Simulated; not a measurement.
# One crystal, many levels of theory: SnH5CN2Cl3 (CH(NH2)2SnCl3)

Aim: the gap of SnH5CN2Cl3 (CH(NH2)2SnCl3) at several levels of theory on one structure, with the time that each takes.

Program: an electronic-structure code. Level of theory: density functionals, hybrids and G0W0, plane waves, PAW. Results are calculated unless marked as measured.

The structure was built from a prototype and need not be the compound's stable phase.

### Step 1. The starting structure

The cell holds 12 atoms: 1 C, 5 H, 2 N, 1 Sn and 3 Cl. Its edges and angles: a = 5.779 Å, b = 5.903 Å, c = 5.779 Å, α = 91.1°, β = 79.3°, γ = 88.9°.

The structure was relaxed with PBE-D3(BJ). The runs that relaxed it are not among those shown. The default PAW set here is soft_2. Its files were made with PBE.

### Step 2. PBE on the 4×4×4 mesh

Levels along a band path and on the mesh show where this functional puts the band edges.

This step: DFT, PBE, plane waves, PAW.

Input file input.yaml:

```yaml
crystal:
  lattice:
    - [5.7534106094, 0.0565224382, 0.5406424778]
    - [0.0565224382, 5.90242698, -0.0568665485]
    - [0.5406424778, -0.0568665485, 5.7531585966]
  atoms:
    - { symbol: C, position: [-0.0191334501, 0.9431655685, 0.0184933553] }
    - { symbol: H, position: [-0.0739214706, 0.7735878585, 0.0726635793] }
    - { symbol: "N", position: [0.8811961059, 0.0386980002, 0.8576262367] }
    - { symbol: "N", position: [0.1416099037, 0.0379622342, 0.1189826655] }
    - { symbol: H, position: [0.7609904345, 0.9535642949, -0.2176228289] }
    - { symbol: H, position: [0.2163219181, 0.9521680437, 0.2390893465] }
    - { symbol: H, position: [0.9293553354, 0.1943144251, 0.7901437977] }
    - { symbol: H, position: [0.2096843313, 0.1934640174, 1.071221361] }
    - { symbol: Sn, position: [0.4858416495, 0.492158811, 0.5139655596] }
    - { symbol: Cl, position: [0.4401893673, 0.5023865847, -0.0302046197] }
    - { symbol: Cl, position: [0.4967408958, -0.068976636, 0.5034459874] }
    - { symbol: Cl, position: [0.0299730751, 0.5030263699, 0.5592068357] }
kpoints:
  mp_grid: { grid: [4, 4, 4] }
  band_path:
    path:
      - [[0.0, 0.0, 0.0], [0.5, 0.0, 0.0], [0.5, 0.5, 0.0], [0.0, 0.0, 0.0], [0.5, 0.5, 0.5], [0.5, 0.0, 0.0]]
      - [[0.5, 0.5, 0.0], [0.5, 0.5, 0.5]]
    npoints: 10
hamiltonian:
  xc: pbe
scf:
  occupations: { method: fermi_dirac, width: 0.02 }
  n_extra_bands: 8
output:
  eigenvalues: true
  write_density: true
  write_potential: true
  elf: true
  volumetric_format: npy
```

On the command line:

```bash
dft run input.yaml --threads 3 --pin off --max-ram 92160MiB --backend cuda --events-out ev --progress --plain --runs-dir out --devices 1 --max-vram 13GiB  # rebuilt from the run's record
```

Numbers of over 12 decimals in the logs are rounded to 6 here.

Log:

```text
scf.n_extra_bands = 8 over 27 filled bands (N_el = 54.0): the run solves 35 bands
GPUs: using 1 of 1 available (devices: 1).
Engine: dft, x86_64-unknown-linux-gnu
Pseudopotentials: kind: paw
Pseudopotential: C, paw, valence charge 4, recommended cutoff 420 eV (normal), C.paw
Pseudopotential: H, paw, valence charge 1, recommended cutoff 420 eV (normal), H.paw
Pseudopotential: N, paw, valence charge 5, recommended cutoff 420 eV (normal), N.paw
Pseudopotential: Sn, paw, valence charge 14, recommended cutoff 420 eV (normal), Sn.paw
Pseudopotential: Cl, paw, valence charge 7, recommended cutoff 420 eV (normal), Cl.paw
Functional definition: PBE
  parameter kappa = 0.804
  parameter beta = 0.066725
  exchange = pbe_x(kappa = kappa, mu = beta*pi^2/3)
  correlation = pbe_c(beta = beta)
device memory: the entry about to start is reckoned to put 3.4 GiB on a device that reports 59.5 GiB free (of which the cap on the GPU budget leaves the run 13.0 GiB)
GPU FFT provider: cuFFT
GPU libraries: cuBLAS 13.8.2, cuFFT 12.4.0, cuSOLVER 12.3.4
Crystal: 12 atoms, lattice volume = 193.606 Å³
Basis set: ecut = 420 eV, 3787 PW (Γ)
Bands: 35, of which v1, the nominal top of the filled ones, is band 27 counted from 1 (26 counted from 0)
Symmetry: 1 space group operations
Space group: P1 (ITA 1), of the structure as read, at distance tolerance 5.8e-5 Å
k-points: 36 of 64 (time reversal used)
Non-local potential: C, projectors of the file, l = 0: 2, l = 1: 2, l = 2: 1
Non-local potential: H, projectors of the file, l = 0: 2, l = 1: 1
Non-local potential: N, projectors of the file, l = 0: 2, l = 1: 2, l = 2: 1
Non-local potential: Sn, projectors of the file, l = 0: 2, l = 1: 2, l = 2: 2, l = 3: 2
Non-local potential: Cl, projectors of the file, l = 0: 2, l = 1: 2, l = 2: 2
PAW form: soft (Blöchl's): semilocal exchange-correlation on the pseudo side does not see the compensation charge
PAW one-centre angular grid: C, 110 points (default); XC on 64 Gauss nodes
PAW one-centre angular grid: H, 110 points (default); XC on 64 Gauss nodes
PAW one-centre angular grid: N, 110 points (default); XC on 64 Gauss nodes
PAW one-centre angular grid: Sn, 590 points (default); XC on 64 Gauss nodes
PAW one-centre angular grid: Cl, 110 points (default); XC on 64 Gauss nodes
Initial density: superposition of atomic densities (neutral atoms: chi_scale 0, normalization atom), corrected by the library's trained network
Initial wavefunctions: pseudopotential atomic-orbital guess
GPU buffer pool allocated for 64000 grid points (all kernels)
GPU transforms: local potential and band sums: pruned to the plane-wave sphere, on 40×40×40
Functional: x = pbe(κ = 0.804, μ = 0.219515), c = pbe(β = 0.066725)
SCF iter   1: F=—  HF=-10367.778388 eV  |F-HF|=—  |Δ(HF+E_count)|=         —  Δρ=3.29e-3  dr2=3.51e-2  ethr=1.77e-3  ⟨swp⟩=8.3  Hψ=6546  notcnv=0  defer=2
preconditioner: auto → Resta (q_TF=auto, 2.205 Å⁻¹)  ε∞=3.1  [insulator: Δε(μ)=2.381 eV  Ē_g=11.868 eV  σ=0.020 eV  W_gap=1.00  n_scr=28 (ndim 8)  ℏωp=17.3 eV  f_vac=0.098  D(μ)=0.00/eV (n_scr^D=0)  ε∞_Penn≈3.1]
SCF iter   2: F=—  HF=-10367.768584 eV  |F-HF|=—  |Δ(HF+E_count)|=   9.80e-3  Δρ=1.52e-3  dr2=8.98e-3  ethr=6.49e-5  ⟨swp⟩=2.5  Hψ=2246  notcnv=0  defer=120
SCF iter   3: F=—  HF=-10367.765638 eV  |F-HF|=—  |Δ(HF+E_count)|=   2.95e-3  Δρ=6.12e-4  dr2=1.36e-3  ethr=1.66e-5  ⟨swp⟩=2.1  Hψ=1926  notcnv=0  defer=120
SCF iter   4: F=—  HF=-10367.765361 eV  |F-HF|=—  |Δ(HF+E_count)|=   2.78e-4  Δρ=3.18e-4  dr2=2.13e-4  ethr=2.51e-6  ⟨swp⟩=2.0  Hψ=2046  notcnv=0  defer=120
SCF iter   5: F=—  HF=-10367.765356 eV  |F-HF|=—  |Δ(HF+E_count)|=   4.97e-6  Δρ=9.11e-5  dr2=1.65e-5  ethr=3.95e-7  ⟨swp⟩=2.1  Hψ=1833  notcnv=0  defer=120
SCF iter   6: F=—  HF=-10367.765363 eV  |F-HF|=—  |Δ(HF+E_count)|=   7.56e-6  Δρ=1.88e-5  dr2=8.13e-7  ethr=3.06e-8  ⟨swp⟩=2.0  Hψ=1722  notcnv=0  defer=120
SCF iter   7: F=—  HF=-10367.765364 eV  |F-HF|=—  |Δ(HF+E_count)|=   1.08e-6  Δρ=9.05e-6  dr2=1.70e-7  ethr=1.85e-10  ⟨swp⟩=10.6  Hψ=5267  notcnv=0
SCF iter   8: F=-10367.765364 eV  HF=-10367.765364 eV  |F-HF|=3.00e-8  |Δ(HF+E_count)|=   5.18e-8  Δρ=5.22e-6  dr2=5.28e-8  ethr=1.85e-10  ⟨swp⟩=4.0  Hψ=3230  notcnv=0
SCF 1 converged in 8 iterations: F = -10367.765364 eV  dr2 = 5.28e-8
[...]
device memory: the entry about to start is reckoned to put 2.3 GiB on a device that reports 62.4 GiB free (of which the cap on the GPU budget leaves the run 13.0 GiB)
NSCF: frozen V_eff on 62 k-points
SCF converged after 8 iterations
Free energy (F): -10367.765364 eV
Harris-Foulkes:  -10367.765364 eV  (|F-HF|=3.00e-8)
Internal energy: -10367.765364 eV  (E = F + TS)
E sigma→0 (E₀):  -10367.765364 eV
Fermi energy:    3.415329 eV
--- Per-component energies (eV) ---
  E_band       = -410.342358
  E_kinetic    = 1090.006042
  E_local      = -3277.515486  (includes V_loc(G=0)·N_el)
  E_nonlocal   = 180.481506
  E_hartree    = 1357.061073
  E_xc         = -914.340340
  E_vxc        = -727.795433  (∫ρ·V_xc dr)
  E_paw        = -6468.562501  (= ΣΔE_a)
  E_vpaw       = -389.635543  (= ΣTr[D̂ρ^β])
  E_aug_tail   = -0.005901  (compensation charges beyond the density's cutoff)
  E_ewald      = -2334.889756
  E_smearing   = -0.000000  (= −TS)
  E_closure    = -0.000000  (closes the sum)
  Σ components = -10367.765364   (vs F -10367.765364, Δ=0.00e0)
--- Band table (eV; the first three rows and the last of 36) ---
  k-point 0: bands = [... 23 lower, 0.0886, 0.1676, 0.2011, 0.6091, 5.6107, 6.7033, 7.3982, 7.7759, ... 4 higher]
  k-point 1: bands = [... 23 lower, 0.0609, 0.1774, 0.2858, 0.7394, 5.6037, 6.3228, 7.1573, 7.4650, ... 4 higher]
  k-point 2: bands = [... 23 lower, 0.0861, 0.2000, 0.3697, 1.0746, 5.3397, 5.5913, 7.1360, 7.5074, ... 4 higher]
  k-point 35: bands = [... 23 lower, 0.2964, 0.4013, 0.4835, 2.2398, 4.5909, 4.8205, 5.1614, 5.5900, ... 4 higher]
```

Run time: 9.9 s. Hardware: 1 × NVIDIA H100 80GB HBM3 (shared by 6 runs) with 3 threads of AMD EPYC 7R13 (Zen 3), shared host; peak memory 1 GiB; 9.1 s of CPU time.

This step gave:

```yaml
filled_bands: 27
gap: 2.351 eV
valence_top_at: R
conduction_bottom_at: R
least_direct_gap: 2.351 eV
```

Over mesh and path the gap is 2.351 eV, direct, at k = (0.500, 0.500, 0.500).

### Step 3. PBE+SOC on the 4×4×4 mesh

This run has two-component orbitals with spin-orbit coupling.

This step: DFT, PBE with spin-orbit coupling, plane waves, PAW.

Changes to input.yaml since step 2:

```diff
@@ -21,6 +21,4 @@
   band_path:
-    path:
-      - [[0.0, 0.0, 0.0], [0.5, 0.0, 0.0], [0.5, 0.5, 0.0], [0.0, 0.0, 0.0], [0.5, 0.5, 0.5], [0.5, 0.0, 0.0]]
-      - [[0.5, 0.5, 0.0], [0.5, 0.5, 0.5]]
-    npoints: 10
+    path: [[0.0, 0.0, 0.0], [0.5, 0.0, 0.0], [0.5, 0.5, 0.0], [0.5, 0.5, 0.5]]
+    npoints: 1
 hamiltonian:
@@ -28,9 +26,8 @@
 scf:
-  occupations: { method: fermi_dirac, width: 0.02 }
-  n_extra_bands: 8
+  occupations: { method: fixed }
+  n_extra_bands: 16
+magnetization:
+  noncollinear: true
+  spin_orbit: true
 output:
   eigenvalues: true
-  write_density: true
-  write_potential: true
-  elf: true
-  volumetric_format: npy
```

Log:

```text
[...]
GPUs: using 1 of 1 available (devices: 1).
[...]
non-collinear run that drives no moment, with spin-orbit: no starting moment large enough to seed its density (crystal.atoms[].spin), no starting occupations that ask for one, no magnetisation constraint and no magnetic field, so the semilocal B_xc is pinned to zero
[...]
GPU FFT provider: cuFFT
GPU libraries: cuBLAS 13.8.2, cuFFT 12.4.0, cuSOLVER 12.3.4
Crystal: 12 atoms, lattice volume = 193.606 Å³
Basis set: ecut = 420 eV, 3787 PW (Γ)
Bands: 70, of which v1, the nominal top of the filled ones, is band 54 counted from 1 (53 counted from 0)
Symmetry: 1 space group operations + 1 with time reversal
[...]
k-points: 36 of 64 (time reversal used)
Projection manifold: j_resolved (fully-relativistic pseudo-atomic orbitals)
[...]
GPU buffer pool allocated for 64000 grid points (all kernels)
[...]
site 7: m = (+0.0000, +0.0000, +0.0000) μB, |m| = 0.0000 μB  (R = 0.42 Å)
  site 8: m = (+0.0000, +0.0000, +0.0000) μB, |m| = 0.0000 μB  (R = 1.07 Å)
  site 9: m = (+0.0000, +0.0000, +0.0000) μB, |m| = 0.0000 μB  (R = 0.95 Å)
  site 10: m = (+0.0000, +0.0000, +0.0000) μB, |m| = 0.0000 μB  (R = 1.00 Å)
  site 11: m = (+0.0000, +0.0000, +0.0000) μB, |m| = 0.0000 μB  (R = 0.95 Å)
Free energy (F): -10369.921239 eV
[...]
Internal energy: -10369.921239 eV  (E = F + TS)
E sigma→0 (E₀):  -10369.921239 eV
Fermi energy:    2.235389 eV
[...]
--- Band table (eV; the first three rows and the last of 36) ---
  k-point 0: bands = [... 50 lower, 0.2110, 0.2110, 0.6129, 0.6129, 5.6091, 5.6091, 6.6980, 6.6980, ... 12 higher]
  k-point 1: bands = [... 50 lower, 0.2852, 0.2890, 0.7130, 0.7712, 5.6012, 5.6026, 6.2158, 6.3500, ... 12 higher]
  k-point 2: bands = [... 50 lower, 0.3700, 0.3700, 1.0780, 1.0780, 5.3075, 5.3075, 5.5896, 5.5896, ... 12 higher]
  k-point 35: bands = [... 50 lower, 0.4868, 0.4868, 2.2354, 2.2354, 4.4754, 4.4754, 4.8737, 4.8737, ... 12 higher]
[key lines of the parts left out:]
SCF converged after 10 iterations
Magnetization: |M| = 0.0000 μB,  M = (+0.0000, +0.0000, +0.0000) μB
```

Run time: 9.4 s. Hardware: 1 × NVIDIA H100 80GB HBM3 (shared by 6 runs) with 3 threads; peak memory 1 GiB; 14 s of CPU time.

Numbers from this step:

* gap: 2.240 eV
* valence top at: R
* conduction bottom at: R
* least direct gap: 2.240 eV

Over mesh and listed points the gap is 2.240 eV, direct, at k = (0.500, 0.500, 0.500). PBE+SOC against PBE: 2.240 − 2.351 = −0.111 eV, with the same mesh, set of files (read in its fully relativistic form for the spin-orbit run) and cutoff, and both edges at the same k points. The spin-orbit run sees mesh and listed points alone, so its gap is an upper bound: the coupling can move an edge off these points, the more so as this crystal has no centre of inversion, and the change over the zone, its sign included where it is small, is not known.

### Step 4. HSE06 on the 4×4×4 mesh

HSE06 mixes in a quarter of exact exchange at short range.

This step: DFT, HSE06, plane waves, PAW.

Changes to input.yaml since step 3:

```diff
@@ -24,9 +24,6 @@
 hamiltonian:
-  xc: pbe
+  xc: hse06
 scf:
   occupations: { method: fixed }
-  n_extra_bands: 16
-magnetization:
-  noncollinear: true
-  spin_orbit: true
+  n_extra_bands: 8
 output:
```

Log:

```text
[...]
GPUs: using 1 of 1 available (devices: 1).
[...]
davidson cushion auto → on  (no smearing: the cushion is to keep the highest requested band from converging to the state above it; pin scf.eigensolver.cushion to override)
[...]
GPU FFT provider: cuFFT
GPU libraries: cuBLAS 13.8.2, cuFFT 12.4.0, cuSOLVER 12.3.4
Crystal: 12 atoms, lattice volume = 193.606 Å³
Basis set: ecut = 420 eV, 3787 PW (Γ)
[...]
Fermi energy:    1.799037 eV
[...]
--- Band table (eV; the first three rows and the last of 36) ---
  k-point 0: bands = [... 23 lower, -0.8986, -0.8161, -0.7875, -0.2505, 6.2352, 7.1032, 7.8664, 8.3090, ... 4 higher]
  k-point 1: bands = [... 23 lower, -0.9223, -0.8036, -0.6893, -0.0295, 6.2282, 6.7020, 7.5916, 7.9529, ... 4 higher]
  k-point 2: bands = [... 23 lower, -0.8952, -0.7820, -0.5948, 0.4414, 5.6611, 6.2146, 7.5724, 8.0047, ... 4 higher]
  k-point 35: bands = [... 23 lower, -0.6757, -0.5795, -0.4796, 1.7990, 4.8700, 5.1061, 5.5095, 6.2088, ... 4 higher]
[key lines of the parts left out:]
Free energy (F): -10373.749021 eV
```

Run time: 46 s. Hardware: 1 × NVIDIA H100 80GB HBM3 (shared by 6 runs) with 3 threads; peak memory 1.8 GiB; 66 s of CPU time.

Numbers from this step:

```
gap                     : 3.071 eV
valence top at          : R
conduction bottom at    : R
least direct gap        : 3.071 eV
exact-exchange fraction : 0.25
```

Over mesh and listed points the gap is 3.071 eV, direct, at k = (0.500, 0.500, 0.500). HSE06 against PBE: 3.071 − 2.351 = +0.720 eV, with the same mesh, files and cutoff, and both edges at the same k points.

### Step 5. G0W0@PBE, 4×4×4 mesh, 807 empty bands, screening to 150 eV

G0W0 replaces the xc potential by a self-energy built once from the orbitals of the start. Levels are corrected in the window of bands that the input names, at points of the mesh.

This step: G0W0 on PBE, plane waves, PAW.

Changes to input.yaml since step 4:

```diff
@@ -20,11 +20,11 @@
   mp_grid: { grid: [4, 4, 4] }
-  band_path:
-    path: [[0.0, 0.0, 0.0], [0.5, 0.0, 0.0], [0.5, 0.5, 0.0], [0.5, 0.5, 0.5]]
-    npoints: 1
 hamiltonian:
-  xc: hse06
+  xc: pbe
 scf:
   occupations: { method: fixed }
-  n_extra_bands: 8
-output:
-  eigenvalues: true
+gw:
+  n_empty_bands: 807
+  ecut_chi: 150.0
+  qp_bands: [v4, c4]
+  qp_kpoints: band_edges
+  screening: { model: contour_deformation }
```

Log:

```text
GPUs: using 1 of 1 available (devices: 1).
[...]
GPU FFT provider: cuFFT
GPU libraries: cuBLAS 13.8.2, cuFFT 12.4.0, cuSOLVER 12.3.4
Crystal: 12 atoms, lattice volume = 193.606 Å³
Basis set: ecut = 420 eV, 3787 PW (Γ)
Bands: 39, of which v1, the nominal top of the filled ones, is band 27 counted from 1 (26 counted from 0)
Symmetry: 1 space group operations
[...]
k-points: 36 of 64 (time reversal used)
[...]
0    31      7.7759    -9.1217    -4.4103   -14.2093  0.7440     8.4720     8.4532  root
[...]
35    28      4.5909    -7.3228    -3.3987   -11.2043  0.8009     5.0771     5.0736  root
    35    29      4.8205    -7.9800    -3.4454   -11.9074  0.7977     5.3060     5.3025  root
    35    30      5.1614    -8.6314    -3.5768   -12.7963  0.7981     5.7549     5.7495  root
    35    31      5.5900    -8.9196    -4.0872   -14.4871  0.7860     7.1121     7.0702  root
[key lines of the parts left out:]
SCF converged after 8 iterations
Free energy (F): -10367.765364 eV
Fermi energy:    2.239796 eV
```

Run time: 5.7 min. Hardware: 1 × NVIDIA H100 80GB HBM3 (shared by 6 runs) with 3 threads; peak memory 6.8 GiB; 10 min of CPU time.

Numbers from this step:

```
bands summed                                    : 834
RPA ε∞ on this mesh (eigenvalues)               : 3.062, 3.550, 3.820
plane waves in the screening matrix             : 803
G0W0 gap over the corrected points              : 3.861 eV
k of the valence top                            : -0.5, -0.5, -0.5
k of the conduction bottom                      : -0.5, -0.5, -0.5
starting gap on the mesh                        : 2.351 eV
Z at the valence top                            : 0.7777
Z at the conduction bottom                      : 0.8009
least direct G0W0 gap over the corrected points : 3.861 eV
```

Over 33 of 36 irreducible mesh points the G0W0 gap is 3.861 eV, direct, at k = (-0.500, -0.500, -0.500). The PBE gap of this run on the mesh is 2.351 eV. The two states that bound the G0W0 gap lie that far apart at the start, so the correction of the gap is 3.861 − 2.351 = +1.510 eV.

(Part 1 of 2 ends here.)

[Paths, hosts, dates, memory and timing lines, banners, echoed tables and standing remarks are left out of the program output.]

[Logs are printed without paths, hosts, clocks, repeated set-up lines and the standing remarks that a program may print on its own settings, such as how far it seeks lower states.]

[Runs of the session that timed out or met a known fault of the program may be left out.]

[Cells called generated may have been cut or substituted from an entry of the Crystallography Open Database or the Materials Project.]

[Hosts, paths, dates, database ids (printed as entryN), source tags and the programs' standing remarks are cut or masked in the printed files.]

[Where an RPA ε∞ is given, it is that of the G0W0 mesh and is not shown converged in it. Names of k-points follow the symmetry that the program found, which can be lower than the space group named. Band edges on a path are those of the sampled points; other points can move an edge, and change direct to indirect where valleys lie close.]

[Hybrid gaps are those of their k-mesh and are not shown converged in it.]
